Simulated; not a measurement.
**What other settings do to the phonons of (SrO)2(LiCl)2 [001] superlattice, started as rocksalt type**

Wanted: the effect of changed and faulty phonon settings on (SrO)2(LiCl)2 [001] superlattice, started as rocksalt type.

Calculated with an electronic-structure code; DFT LDA, scalar-relativistic, plane waves, PAW.

The structure was built from a prototype and need not be the compound's stable phase.

### Step 1. Set-up

Symmetry: P4/nmm, No. 129, tetragonal system. Conventional cell: a = 3.539 Å, b = 3.539 Å, c = 10.317 Å, α = 90.00°, β = 90.00°, γ = 90.00°. Nearest to Cl lie 5 Li at 2.56 to 2.88 Å and 1 Sr at 2.75 Å. Nearest to Li lie 1 O at 2.14 Å and 5 Cl at 2.56 to 2.88 Å. O has 1 Li at 2.14 Å and 5 Sr at 2.50 to 2.54 Å nearest. Nearest to Sr lie 5 O at 2.50 to 2.54 Å and 1 Cl at 2.75 Å. Farther neighbours and most contacts between anions are not listed.

### Step 2. Linear response at the zone centre

The cell comes from relaxations at this level that are not shown. The zone centre is the only wavevector solved here; it holds the modes that light can see, as far as symmetry allows. The response to a homogeneous field gives the Born charges and the dielectric tensor, and its change with displacement the Raman tensors.

input.yaml

```yaml
crystal:
  lattice:
    - [2.5022983732, 2.5022983732, 0.0]
    - [-2.5022983732, 2.5022983732, 0.0]
    - [0.0, 0.0, 10.3171677558]
  atoms:
    - { symbol: Cl, position: [0.5, 0.5, 0.5115688079] }
    - { symbol: Cl, position: [0.0, 0.0, 0.7384311921] }
    - { symbol: Li, position: [0.0, 0.0, 0.4589302711] }
    - { symbol: Li, position: [0.5, 0.5, 0.7910697289] }
    - { symbol: O, position: [0.5, 0.5, -0.0013988028] }
    - { symbol: O, position: [0.0, 0.0, 0.2513988028] }
    - { symbol: Sr, position: [0.0, 0.0, 0.0050629087] }
    - { symbol: Sr, position: [0.5, 0.5, 0.2449370913] }
kpoints:
  mp_grid: { grid: [8, 8, 2] }
hamiltonian:
  xc: lda
scf:
  occupations: { method: fixed }
output:
  eigenvalues: true
phonons:
  method: dfpt
  dielectric: true
  rigid_motions: translations
  raman: true
```

Launch:

```bash
$ dft run input.yaml --threads 8 --pin off --max-ram 14336MiB --backend cpu --events-out ev --progress --plain --runs-dir out
```

Numbers of over 12 decimals in the logs are rounded to 6 here.

The program printed:

```text
Engine: dft, x86_64-unknown-linux-gnu
Pseudopotentials: kind: paw
Pseudopotential: Cl, paw, valence charge 7, recommended cutoff 420 eV (normal), Cl.paw
Pseudopotential: Li, paw, valence charge 3, recommended cutoff 420 eV (normal), Li.paw
Pseudopotential: O, paw, valence charge 6, recommended cutoff 420 eV (normal), O.paw
Pseudopotential: Sr, paw, valence charge 10, recommended cutoff 420 eV (normal), Sr.paw
Functional definition: SPW92
  exchange = slater_x
  correlation = pw_c
Crystal: 8 atoms, lattice volume = 129.202 Å³
Basis set: ecut = 420 eV, 2519 PW (Γ), exchange–correlation on 48×48×144 points (8 copies of the dense FFT grid, shifted against one another)
Bands: 34, of which v1, the nominal top of the filled ones, is band 26 counted from 1 (25 counted from 0)
Symmetry: 16 space group operations
k-points: 42 of 128 (irreducible under 2 space group operations, time reversal used)
Non-local potential: Cl, projectors of the file, l = 0: 2, l = 1: 2, l = 2: 2
Non-local potential: Li, projectors of the file, l = 0: 3, l = 1: 2, l = 2: 1
Non-local potential: O, projectors of the file, l = 0: 2, l = 1: 2, l = 2: 1
Non-local potential: Sr, projectors of the file, l = 0: 3, l = 1: 2, l = 2: 2
PAW form: soft (Blöchl's): semilocal exchange-correlation on the pseudo side does not see the compensation charge
PAW frozen core: Cl, regenerated for the run's functional, and the local potential with it (the file was generated under x = pbe(κ = 0.804, μ = 0.219515), c = pbe(β = 0.066725))
PAW frozen core: O, regenerated for the run's functional, and the local potential with it (the file was generated under x = pbe(κ = 0.804, μ = 0.219515), c = pbe(β = 0.066725))
PAW frozen core: Sr, regenerated for the run's functional, and the local potential with it (the file was generated under x = pbe(κ = 0.804, μ = 0.219515), c = pbe(β = 0.066725))
PAW one-centre angular grid: Cl, 110 points (default); XC on 64 Gauss nodes
PAW one-centre angular grid: Li, 110 points (default); XC on 64 Gauss nodes
PAW one-centre angular grid: O, 110 points (default); XC on 64 Gauss nodes
PAW one-centre angular grid: Sr, 110 points (default); XC on 64 Gauss nodes
Initial density: superposition of atomic densities (neutral atoms: chi_scale 0, normalization atom), corrected by the library's trained network
Initial wavefunctions: pseudopotential atomic-orbital guess
Functional: x = slater, c = lda
SCF iter   1: F=—  HF=-10504.264832 eV  |F-HF|=—  |Δ(HF+E_count)|=         —  Δρ=1.20e-2  dr2=1.82e-1  ethr=1.77e-3  ⟨swp⟩=5.3  Hψ=5898  notcnv=0  defer=207
preconditioner: auto → Resta (q_TF=auto, 2.344 Å⁻¹)  ε∞=3.4  [insulator: Δε(μ)=3.283 eV  Ē_g=13.942 eV  n_scr=26 (ndim 8)  ℏωp=21.7 eV  f_vac=0.000  ε∞_Penn≈3.4]
SCF iter   2: F=—  HF=-10504.221667 eV  |F-HF|=—  |Δ(HF+E_count)|=   4.32e-2  Δρ=5.78e-3  dr2=2.65e-2  ethr=3.50e-4  ⟨swp⟩=2.8  Hψ=2360  notcnv=0  defer=250
SCF iter   3: F=—  HF=-10504.215037 eV  |F-HF|=—  |Δ(HF+E_count)|=   6.63e-3  Δρ=2.16e-3  dr2=4.91e-3  ethr=5.10e-5  ⟨swp⟩=2.2  Hψ=2004  notcnv=0  defer=251
SCF iter   4: F=—  HF=-10504.213533 eV  |F-HF|=—  |Δ(HF+E_count)|=   1.50e-3  Δρ=6.92e-4  dr2=5.21e-4  ethr=9.45e-6  ⟨swp⟩=2.8  Hψ=2648  notcnv=0  defer=252
SCF iter   5: F=—  HF=-10504.213383 eV  |F-HF|=—  |Δ(HF+E_count)|=   1.50e-4  Δρ=1.09e-4  dr2=1.54e-5  ethr=1.00e-6  ⟨swp⟩=2.4  Hψ=2224  notcnv=0  defer=247
SCF iter   6: F=—  HF=-10504.213381 eV  |F-HF|=—  |Δ(HF+E_count)|=   1.52e-6  Δρ=1.17e-5  dr2=2.53e-7  ethr=2.96e-8  ⟨swp⟩=2.1  Hψ=2197  notcnv=0  defer=203
SCF iter   7: F=—  HF=-10504.213383 eV  |F-HF|=—  |Δ(HF+E_count)|=   1.63e-6  Δρ=2.40e-6  dr2=7.11e-9  ethr=4.87e-10  ⟨swp⟩=2.1  Hψ=1997  notcnv=0  defer=150
SCF iter   8: F=—  HF=-10504.213383 eV  |F-HF|=—  |Δ(HF+E_count)|=   1.57e-9  Δρ=5.26e-7  dr2=3.35e-10  ethr=1.37e-11  ⟨swp⟩=2.1  Hψ=2149  notcnv=0  defer=150
SCF iter   9: F=-10504.213383 eV  HF=-10504.213383 eV  |F-HF|=1.27e-11  |Δ(HF+E_count)|=  5.09e-11  Δρ=9.65e-8  dr2=2.00e-11  ethr=1.00e-12  ⟨swp⟩=16.9  Hψ=11371  notcnv=0
SCF 1 converged in 9 iterations: F = -10504.213383 eV  dr2 = 2.00e-11
  greatest PAW one-centre occupation: 1.000 electrons in one spin orbital (limit 2), on the Li atom at site 3 (counted from 0), in its partial waves of l = 0
DFPT response loops at Γ: preconditioner auto → Resta (q_TF=auto, 2.344 Å⁻¹)  ε∞=4.1 (no band partly filled); β = 1.00, the filter's whole step (`scf.mixing.beta` (0.50) is not read by the response loops at its default; to damp them type it under 1.00, their step now; it binds the ground state too); Broyden in place of MSR1
── the response to a field inside a basis, on 8×8×4 k-points: an SCF that follows is theirs, and a resumed run solves both again ──
Bands: 27, of which v1, the nominal top of the filled ones, is band 26 counted from 1 (25 counted from 0)
k-points: 20 of 256
Initial density: handed on by an earlier stage of this run
Initial wavefunctions: pseudopotential atomic-orbital guess (no wavefunctions were taken with the density)
Eigensolver: Dense (20 Hₖ)
SCF iter   1: F=—  HF=-10504.185650 eV  |F-HF|=—  |Δ(HF+E_count)|=         —  Δρ=3.60e-4  dr2=4.15e-5  ethr=1.00e-1
preconditioner: auto → Resta (q_TF=auto, 2.344 Å⁻¹)  ε∞=4.1  [insulator: Δε(μ)=3.822 eV  Ē_g=12.216 eV  n_scr=26 (ndim 8)  ℏωp=21.7 eV  f_vac=0.000  ε∞_Penn≈4.1]
SCF iter   2: F=—  HF=-10504.185643 eV  |F-HF|=—  |Δ(HF+E_count)|=   7.10e-6  Δρ=1.58e-4  dr2=1.71e-5  ethr=7.98e-8
SCF iter   3: F=—  HF=-10504.185641 eV  |F-HF|=—  |Δ(HF+E_count)|=   1.88e-6  Δρ=8.76e-5  dr2=2.46e-6  ethr=3.29e-8
SCF iter   4: F=—  HF=-10504.185641 eV  |F-HF|=—  |Δ(HF+E_count)|=   3.31e-7  Δρ=5.46e-6  dr2=3.32e-8  ethr=4.74e-9
SCF iter   5: F=—  HF=-10504.185641 eV  |F-HF|=—  |Δ(HF+E_count)|=  7.91e-10  Δρ=1.17e-6  dr2=2.14e-9  ethr=6.38e-11
SCF iter   6: F=-10504.185641 eV  HF=-10504.185641 eV  |F-HF|=2.73e-11  |Δ(HF+E_count)|=  8.00e-11  Δρ=2.04e-7  dr2=7.22e-11  ethr=4.11e-12
SCF 1 converged in 6 iterations: F = -10504.185641 eV  dr2 = 7.22e-11
DFPT response loops at Γ: preconditioner auto → Resta (q_TF=auto, 2.344 Å⁻¹)  ε∞=4.0 (no band partly filled); β = 1.00, the filter's whole step (`scf.mixing.beta` (0.50) is not read by the response loops at its default; to damp them type it under 1.00, their step now; it binds the ground state too); Broyden in place of MSR1
DFPT response loops at Γ: mixed as the last ones told, above
SCF converged after 9 iterations
Free energy (F): -10504.213383 eV
Harris-Foulkes:  -10504.213383 eV  (|F-HF|=1.27e-11)
Internal energy: -10504.213383 eV  (E = F + TS)
E sigma→0 (E₀):  -10504.213383 eV
Fermi energy:    5.450217 eV
[...]
ASR residual per site (eV/Å²): 1.15e-4 1.15e-4 2.33e-5 2.33e-5 5.19e-6 5.19e-6 1.30e-4 1.30e-4
  Γ frequencies (cm⁻¹): 0.00 0.00 0.00 69.83 69.83 92.46 92.46 114.50 114.50 137.39 138.87 209.80 216.41 222.04 222.04 225.09 225.09 277.86 277.86 283.13 283.13 290.79 339.72 352.27
  ε∞ (high-frequency dielectric tensor):
        3.510148     0.000000     0.000000
        0.000000     3.510148     0.000000
        0.000000     0.000000     3.483610
  ε⁰ (static dielectric tensor: ions relaxed, cell fixed):
       17.619250    -0.000000    -0.000000
       -0.000000    17.619250    -0.000000
       -0.000000    -0.000000    21.675387
  ε⁰ − ε∞ (ionic part):
       14.109103    -0.000000    -0.000000
       -0.000000    14.109103    -0.000000
       -0.000000    -0.000000    18.191776
  softest optical mode at Γ: 69.83 cm⁻¹; the repairs (sum rule, projections) moved no ω² at Γ by more than (1.95 cm⁻¹)²
  Born effective charges Z* (e; rows j = field, columns β = displacement):
    site 0:
        -1.13035   -0.00000    0.00000
         0.00000   -1.13035    0.00000
        -0.00000    0.00000   -1.31041
    site 1:
        -1.13035   -0.00000    0.00000
         0.00000   -1.13035   -0.00000
        -0.00000    0.00000   -1.31041
    site 2:
         1.16709    0.00000    0.00000
        -0.00000    1.16709    0.00000
        -0.00000   -0.00000    1.13560
    site 3:
         1.16709    0.00000    0.00000
        -0.00000    1.16709    0.00000
        -0.00000   -0.00000    1.13560
    site 4:
        -2.52680    0.00000    0.00000
        -0.00000   -2.52680    0.00000
         0.00000    0.00000   -2.05053
    site 5:
        -2.52680    0.00000    0.00000
        -0.00000   -2.52680    0.00000
        -0.00000   -0.00000   -2.05053
    site 6:
         2.49005    0.00000    0.00000
        -0.00000    2.49005   -0.00000
         0.00000    0.00000    2.22533
    site 7:
         2.49005    0.00000   -0.00000
        -0.00000    2.49005    0.00000
        -0.00000   -0.00000    2.22533
  Z* charge neutrality: 8.599e-3 e pre-enforcement
  solved inside a basis spanned on kpoints, on 8×8×4 k-points: ε∞ is read to err by 1.1e-2, Z* by 1.2e-2 e (field_mesh: kpoints solves on kpoints); Z* is corrected for what the basis lacks
  Raman tensors (in the event stream and the table raman_tensors.tsv): an entry may err by 5.0e-2 Å², one of the second-order susceptibility by 1.4e-19 pm/V (basis, points and sum rule); their sum over the sites missed zero by 5.551e-16 Å² ahead of its enforcement
  optical modes at Γ without the LO–TO term, one row a degenerate level:
      ω (cm⁻¹)  modes    IR ((D/Å)²/amu)  static Raman (Å⁴/amu)  depolarisation
         69.83      2             4.5293                 0.0000               —
         92.46      2             0.0000                 0.4335           0.750
        114.50      2             0.0000                 2.5340           0.750
        137.39      1            18.6241                 0.0000               —
        138.87      1             0.0000                 6.5173           0.006
        209.80      1             0.0000                 2.4183           0.153
        216.41      1             4.4863                 0.0000               —
        222.04      2             0.0022                 0.0000               —
        225.09      2             0.0000                 0.0716           0.750
        277.86      2            60.2646                 0.0000               —
        283.13      2             0.0000                 0.8684           0.750
        290.79      1             0.0000                 1.3814           0.672
        339.72      1             0.0000                 2.9812           0.141
        352.27      1             2.4330                 0.0000               —
  optical modes at Γ + LO–TO along q̂ = [1.0000, 0.0000, 0.0000]:
      ω (cm⁻¹)  modes    IR ((D/Å)²/amu)  static Raman (Å⁴/amu)  depolarisation
         69.83      1             2.2647                 0.0000               —
         91.43      1             0.2341                 0.0000               —
         92.46      2             0.0000                 0.4335           0.750
        114.50      2             0.0000                 2.5340           0.750
        137.39      1            18.6241                 0.0000               —
        138.87      1             0.0000                 6.5173           0.006
        209.80      1             0.0000                 2.4183           0.153
        216.41      1             4.4863                 0.0000               —
        222.04      1             0.0011                 0.0000               —
        222.04      1             0.0000                 0.0000               —
        225.09      2             0.0000                 0.0716           0.750
        277.86      1            30.1323                 0.0000               —
        283.13      2             0.0000                 0.8684           0.750
        290.79      1             0.0000                 1.3814           0.672
        339.72      1             0.0000                 2.9812           0.141
        352.27      1             2.4330                 0.0000               —
        475.49      1            32.1639                 0.0000               —
  optical modes at Γ + LO–TO along q̂ = [0.0000, 1.0000, 0.0000]:
      ω (cm⁻¹)  modes    IR ((D/Å)²/amu)  static Raman (Å⁴/amu)  depolarisation
         69.83      1             2.2647                 0.0000               —
         91.43      1             0.2341                 0.0000               —
         92.46      2             0.0000                 0.4335           0.750
        114.50      2             0.0000                 2.5340           0.750
        137.39      1            18.6241                 0.0000               —
        138.87      1             0.0000                 6.5173           0.006
        209.80      1             0.0000                 2.4183           0.153
        216.41      1             4.4863                 0.0000               —
        222.04      1             0.0011                 0.0000               —
        222.04      1             0.0000                 0.0000               —
        225.09      2             0.0000                 0.0716           0.750
        277.86      1            30.1323                 0.0000               —
        283.13      2             0.0000                 0.8684           0.750
        290.79      1             0.0000                 1.3814           0.672
        339.72      1             0.0000                 2.9812           0.141
        352.27      1             2.4330                 0.0000               —
        475.49      1            32.1639                 0.0000               —
  optical modes at Γ + LO–TO along q̂ = [0.0000, 0.0000, 1.0000]:
      ω (cm⁻¹)  modes    IR ((D/Å)²/amu)  static Raman (Å⁴/amu)  depolarisation
         69.83      2             4.5293                 0.0000               —
         92.46      2             0.0000                 0.4335           0.750
        114.50      2             0.0000                 2.5340           0.750
        138.87      1             0.0000                 6.5173           0.006
        199.73      1             0.3283                 0.0000               —
        209.80      1             0.0000                 2.4183           0.153
        222.04      2             0.0022                 0.0000               —
        225.09      2             0.0000                 0.0716           0.750
        277.86      2            60.2646                 0.0000               —
        283.13      2             0.0000                 0.8684           0.750
        290.79      1             0.0000                 1.3814           0.672
        316.59      1             5.1435                 0.0000               —
        339.72      1             0.0000                 2.9812           0.141
        413.19      1            20.0715                 0.0000               —
```

The job ended after 33 s (8 threads of AMD EPYC 9R45 (Zen 5), shared host; peak memory 2.9 GiB; 3.5 min of CPU time).

The column dr2 measures how far the density is from self-consistency, as an energy; F and HF (Harris–Foulkes) agree once it is small.

A gap read on the k-mesh alone can miss the band edges.

This step gave:

```yaml
gap_on_the_k_mesh: 3.547 eV
volume_per_atom: 16.15 Å³
sum_rule_residual_before_enforcement: 1.30e-4 eV/Å²
miss_of_the_charge_sum_rule: 0.008599 e
estimated_error_of_the_dielectric_tensor: 0.01084
estimated_error_of_the_born_charges: 0.01206 e
point_group: 4/mmm
highest_optical_mode_at_the_zone_centre_no_lo_to_term: 352.3 cm⁻¹
lowest_optical_zone_centre_mode: 69.83 cm⁻¹
mean_high_frequency_dielectric_constant: 3.501
largest_born_charge_third_of_the_trace: 2.402 e
mean_static_dielectric_constant: 18.97
top_of_the_zone_centre_spectrum_with_the_field: 475.5 cm⁻¹
```

Without the LO-TO term. Patterns of degenerate modes are one choice out of their space. The modes at Γ (shares of kinetic energy by element, %):

| mode | frequency (cm⁻¹) | symmetry | Cl % | Li % | O % | Sr % |
| --- | --- | --- | --- | --- | --- | --- |
| 1 | 0.0 | acoustic | 24 | 5 | 11 | 60 |
| 2 | 0.0 | acoustic | 24 | 5 | 11 | 60 |
| 3 | 0.0 | acoustic | 24 | 5 | 11 | 60 |
| 4 | 69.8 | Eu | 74 | 0 | 1 | 25 |
| 5 | 69.8 | Eu | 74 | 0 | 1 | 25 |
| 6 | 92.5 | Eg | 19 | 6 | 9 | 65 |
| 7 | 92.5 | Eg | 19 | 6 | 9 | 65 |
| 8 | 114.5 | Eg | 78 | 0 | 1 | 21 |
| 9 | 114.5 | Eg | 78 | 0 | 1 | 21 |
| 10 | 137.4 | A2u | 0 | 73 | 27 | 0 |
| 11 | 138.9 | A1g | 37 | 13 | 3 | 47 |
| 12 | 209.8 | A1g | 15 | 41 | 7 | 38 |
| 13 | 216.4 | A2u | 71 | 0 | 0 | 29 |
| 14 | 222.0 | Eu | 2 | 64 | 22 | 11 |
| 15 | 222.0 | Eu | 2 | 64 | 22 | 11 |
| 16 | 225.1 | Eg | 2 | 69 | 18 | 11 |
| 17 | 225.1 | Eg | 2 | 69 | 18 | 11 |
| 18 | 277.9 | Eu | 0 | 31 | 65 | 4 |
| 19 | 277.9 | Eu | 0 | 31 | 65 | 4 |
| 20 | 283.1 | Eg | 0 | 25 | 72 | 3 |
| 21 | 283.1 | Eg | 0 | 25 | 72 | 3 |
| 22 | 290.8 | A1g | 29 | 35 | 36 | 0 |
| 23 | 339.7 | A1g | 19 | 12 | 54 | 15 |
| 24 | 352.3 | A2u | 5 | 22 | 62 | 11 |

Displacements in mode 4 (69.8 cm⁻¹), the largest set to 1:
```
Cl1  0.13  1.00  0.00
Cl2  0.13  1.00  0.00
Li3  0.00  0.03  0.00
Li4  0.00  0.03  0.00
O5  -0.02 -0.19  0.00
O6  -0.02 -0.19  0.00
Sr7 -0.05 -0.37  0.00
Sr8 -0.05 -0.37  0.00
```

Displacements in mode 24 (352.3 cm⁻¹), the largest set to 1:
```
Cl1  0.00  0.00 -0.19
Cl2  0.00  0.00 -0.19
Li3  0.00  0.00  0.90
Li4  0.00  0.00  0.90
O5   0.00  0.00  1.00
O6   0.00  0.00  1.00
Sr7  0.00  0.00 -0.18
Sr8  0.00  0.00 -0.18
```

Before it was imposed, the acoustic sum rule was missed by 1.3e-4 eV/Å² and the charge sum rule by 0.0086 e. Small misses are needed for a sound result but don't prove that mesh and cutoff are converged. The lowest optical mode is real, 69.8 cm⁻¹.

[end of part 1 of 2]

[Logs are printed without paths, hosts, clocks, repeated set-up lines and the standing remarks that a program may print on its own settings, such as how far it seeks lower states.]

[Hosts, paths, dates, database ids (printed as entryN), source tags and the programs' standing remarks are cut or masked in the printed files.]
